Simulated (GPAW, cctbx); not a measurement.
# Bonding in BaAu2 as X-rays see it

Aim: compute the bonding part of the density of BaAu2, find which reflections carry it, and see how it biases an ordinary refinement.

The structure was built from the AlB2 structure type, with a starting volume within about 10 % of a database entry's, and then relaxed; it need not be the stable form. All numbers below are calculated.

### 1. Relax the structure

The density hangs on the geometry, so cell and atoms are relaxed first, with the symmetry held. The cutoff is set higher than for the density because stress converges slowly with plane waves.

Settings: GPAW 26.7.0, PBE, 570 eV, 5×5×4 k-points (along the axes of the calculation cell), Fermi–Dirac width 0.1 eV, BFGS to 0.03 eV/Å.

```text
cell
1.0
     4.525775121    0.000000000    0.000000000
    -2.262887560    3.919436226    0.000000000
     0.000000000    0.000000000    4.946673181
Ba Au
1 2
Direct
0.000000000 0.000000000 0.000000000
0.333333333 0.666666667 0.500000000
0.666666667 0.333333333 0.500000000
```

```console
$ OMP_NUM_THREADS=1 gpaw python run.py > gpaw.log
```

```text
BFGS:    0       -9.949724        1.801686
BFGS:    1      -10.038757        1.468343
BFGS:    2      -10.266705        0.779535
BFGS:    3      -10.287092        0.786647
...
BFGS:    7      -10.424261        0.408111
BFGS:    8      -10.441993        0.167182
BFGS:    9      -10.445545        0.010113
cell  4.9271 4.9271 4.1833  90.00 90.00 120.00
volume 87.950 A^3, largest force 0.000 eV/A, largest stress 0.06 GPa
```

The cell moved far, while the k-mesh and basis were chosen for the start, so the final shape may be somewhat biased.

After 9 steps the volume has changed by +0.2 % and the energy by -0.496 eV; the largest stress left is 0.06 GPa. It took 5 min on 1 core of Intel(R) Xeon(R) Processor @ 2.80GHz (Skylake/Cascade Lake) (shared host), peak memory 0.25 GiB.

Relaxed structure: P6/mmm (no. 191), a = 4.9271 Å, b = 4.9271 Å, c = 4.1833 Å, α = 90.00°, β = 90.00°, γ = 120.00°.

```csv
atom,mult.,x,y,z
Au1,2,1/3,2/3,1/2
Ba1,1,0,0,0
```

### 2. The all-electron density

X-rays see the whole electron density, so the PAW density is rebuilt with its core regions. Subtracting spherical free atoms from the same code cancels the cores and leaves the deformation density Δρ, the part due to bonding.

Settings: PBE, 450 eV, 6×6×6 k-points, Fermi–Dirac width 0.1 eV; primitive cell of 3 atoms.

```console
$ OMP_NUM_THREADS=1 gpaw python run.py > gpaw.log
```

```text
|iter:   1|       0s |  -11.279743 | +0.12 |       |
|iter:   2|       3s |  -11.082956 | -1.62 | -1.10 |
|iter:   3|       5s |  -10.445521 | -1.07 | -1.15 |
...
|iter:   7|      18s |  -10.406260c| -5.74 | -3.56 |
|iter:   8|      21s |  -10.406258c| -6.75 | -4.09c|
|iter:   9|      22s |  -10.406258c| -7.82c| -4.94c|
```

```text
grid (42, 50, 50)  electrons 214.000  moved by bonding 0.640 e
deformation density beyond 0.5 A of the nuclei: max 0.037, min -0.145 e/A^3
atom        x       y       z   Voronoi charge  moment
Au1    0.5000  0.3333  0.6667     -0.035       0.00
Au2    0.5000  0.6667  0.3333     -0.035       0.00
Ba3    0.0000  0.0000  0.0000      0.070       0.00
mean inner potential of superposed free atoms 20.841 V
total magnetic moment 0.000 muB
```

Deformation density in a plane through the shortest contact of the Au atom at the origin, in 0.01 e/Å³ (clipped at ±99); x from -1.6 to 4.4 Å, y from 2.4 down to -2.4 Å:

```text
  .   . -13   0   2   0  -1  -2  -2  -1   0   2   0 -13   .   .
-11  -4  -8   1   2   1  -1  -2  -2  -1   1   2   1  -8  -4 -11
 -4  -5   0   3   3   2   0   0   0   0   2   3   3   0  -5  -4
  2   3   4   3   2   2   2   1   1   2   2   2   3   4   3   2
  2   3   1  -5  -7  -3   1   3   3   1  -3  -7  -5   1   3   2
  2   2  -4  -9   . -13  -4   3   3  -4 -14   .  -8  -4   2   2
  1   2  -6   .   .   .  -7   3   3  -7   .   .   .  -6   2   1
  2   2  -4  -8   . -14  -4   3   3  -4 -13   .  -9  -4   2   2
  2   3   1  -5  -7  -3   1   3   3   1  -3  -7  -5   1   3   2
  2   3   4   3   2   2   2   1   1   2   2   2   3   4   3   2
 -4  -5   0   3   3   2   0   0   0   0   2   3   3   0  -5  -4
-11  -4  -8   1   2   1  -1  -2  -2  -1   1   2   1  -8  -4 -11
  .   . -13   0   2   0  -1  -2  -2  -1   0   2   0 -13   .   .
```

Atoms in or within 0.15 Å of the plane: Au (0.0, 0.0), Au (2.8, 0.0) Å. Dots mark points within about 0.45 Å of a nucleus; large values next to them are atomic features.

Au gains most (-0.04 e) and Ba loses most (+0.07 e), as electronegativity suggests. Along the shortest contact from the Au atom at the map's origin, Au–Au at 2.84 Å, Δρ is +0.04 e/Å³ at the midpoint: little piles up between the atoms, as is usual in a metallic crystal, which this run finds. Point values carry grid noise of about 0.01 e/Å³. The run needed 9 iterations, 32 s.

### 3. Structure factors

The Fourier components of Δρ, added to those of the free atoms, give the static X-ray structure factors; the Mott–Bethe relation turns them into the Fourier components V of the potential that fast electrons feel.

```text
static structure factors of the conventional cell: F in electrons, V (Mott-Bethe) in volts
   h  k  l      d  |F| table  |F| free   |F| DFT   change   |V| free  |V| DFT  change %
   1  0  0  4.2670    23.961    23.840    23.745   -0.095     0.797    0.707    -11.3
   0  0  1  4.1833    97.708    97.525    97.468   -0.056     4.082    4.133      1.3
   1  0  1  2.9872   116.669   116.625   116.545   -0.080     8.545    8.582      0.4
   1  1  0  2.4635   178.432   178.369   178.030   -0.339    11.270   11.377      1.0
   2  0  0  2.1335    22.063    21.990    21.922   -0.068     0.240    0.256      6.8
   1  1  1  2.1228    86.413    86.296    85.990   -0.305     3.688    3.760      1.9
   0  0  2  2.0917   170.298   170.237   169.829   -0.407     9.978   10.071      0.9
   2  0  1  1.9006   102.872   102.850   102.756   -0.094     6.052    6.070      0.3
   1  0  2  1.8781    21.478    21.387    21.291   -0.096     0.296    0.314      6.0
   2  1  0  1.6128    20.624    20.531    20.518   -0.013     0.335    0.336      0.5
   1  1  2  1.5945   154.727   154.612   154.484   -0.128     7.869    7.886      0.2
   2  1  1  1.5048    94.025    93.973    93.927   -0.046     4.842    4.847      0.1
   2  0  2  1.4936    20.117    20.037    20.033   -0.004     0.344    0.345      0.1
   3  0  0  1.4223   147.526   147.413   147.409   -0.004     7.020    7.021      0.0
```

The largest X-ray change is -0.41 e on 002, 0.2 % of |F|. For electrons V goes as (Z − F)/g², so a change of F counts against Z − F, which is small at low angle and wherever the atoms' terms cancel: |V| of 100 moves by -11.3 % (0.80 to 0.71 V) against -0.4 % in |F|. The tabulated Hartree–Fock atoms differ from the free DFT atoms by up to 0.18 e, so the choice of reference atom matters too.

### 4. How cheap can the run be?

Cutoff and k-mesh: one is changed at a time, to find what the result needs.

```csv
run,ΔF 002 (e),ΔF 110 (e),ΔF 111 (e),q(Au) (e),moved (e),time
450 eV 6×6×6,-0.407,-0.339,-0.305,-0.035,0.640,32 s
250 eV 6×6×6,-0.412,-0.345,-0.310,-0.035,0.676,29 s
350 eV 6×6×6,-0.406,-0.338,-0.305,-0.035,0.628,35 s
750 eV 6×6×6,-0.408,-0.338,-0.306,-0.036,0.667,79 s
450 eV 2×2×2,-0.459,-0.340,-0.314,-0.044,0.687,28 s
450 eV 3×3×3,-0.381,-0.355,-0.305,-0.034,0.651,21 s
```

Within 0.01 e of the base on all three: 250 eV 6×6×6, 350 eV 6×6×6 and 750 eV 6×6×6. The largest error, 0.052 e, comes with 450 eV 2×2×2. Times are from shared hosts.

### 5. Refining ordinary atoms against data with bonding

Routine crystallography fits spherical atoms. To see the bias, intensities are simulated from tabulated atoms plus the DFT change ΔF, so that bonding alone can misfit (4038 reflections of the full sphere, merged to the counts below, to 0.45 Å, 1.5 % proportional noise plus counting noise, assumed isotropic U as listed, Δρ smeared by the mean U) and refined with cctbx over different ranges.

```
                    range  data      R1  GooF  U Au1 (true 0.0043)  U Ba1 (true 0.0049)  largest shift (Å)  Δρ max, min (e/Å³)
                 all data   243  0.0034  1.04               0.0043               0.0049             0.0000         0.42, -0.67
 low resolution, d > 0.84    48  0.0031  1.00               0.0042               0.0048             0.0000         0.19, -0.34
     high order, d < 0.75   177  0.0033  1.02               0.0043               0.0049             0.0000         0.31, -0.52
occupancies free, d > 0.7    76  0.0033  1.06               0.0043               0.0049             0.0000         0.39, -0.35
```

With all data GooF is 1.04, so at this noise the bonding hardly shows; the top residual peak, near noise level, lies 0.92 Å from Au and 2.99 Å from Au. No U is off by more than 3 s.u. at low resolution. Symmetry fixes every coordinate, so the shifts are zero by construction. With Au1 held at 1 and the scale free, the other occupancies refine to Ba1 1.000(0.001), within three s.u. of full.

### 6. Answer

Bonding moves 0.64 e in the primitive cell of BaAu2 and changes the structure factors of the conventional cell in the table above by at most 0.41 e (002, 0.2 %), and among reflections above 2 % of the strongest by up to 0.4 % (102). The shortest bond, Au–Au, has Δρ = +0.04 e/Å³ at its midpoint, with no localised bond charge. Within 0.01 e of the base on all three: 250 eV 6×6×6, 350 eV 6×6×6 and 750 eV 6×6×6. The largest error, 0.052 e, comes with 450 eV 2×2×2. With all data GooF is 1.04, so at this noise the bonding hardly shows. Limits: static density, frozen cores, no spin–orbit coupling.

[Outputs are excerpts: Python notices, other lines and further rows are left out; steps that failed or that the build refused (PBEsol, TPSS) are not shown.]

[Logs are printed without paths, hosts, clocks, repeated set-up lines and the standing remarks that a program may print on its own settings, such as how far it seeks lower states.]
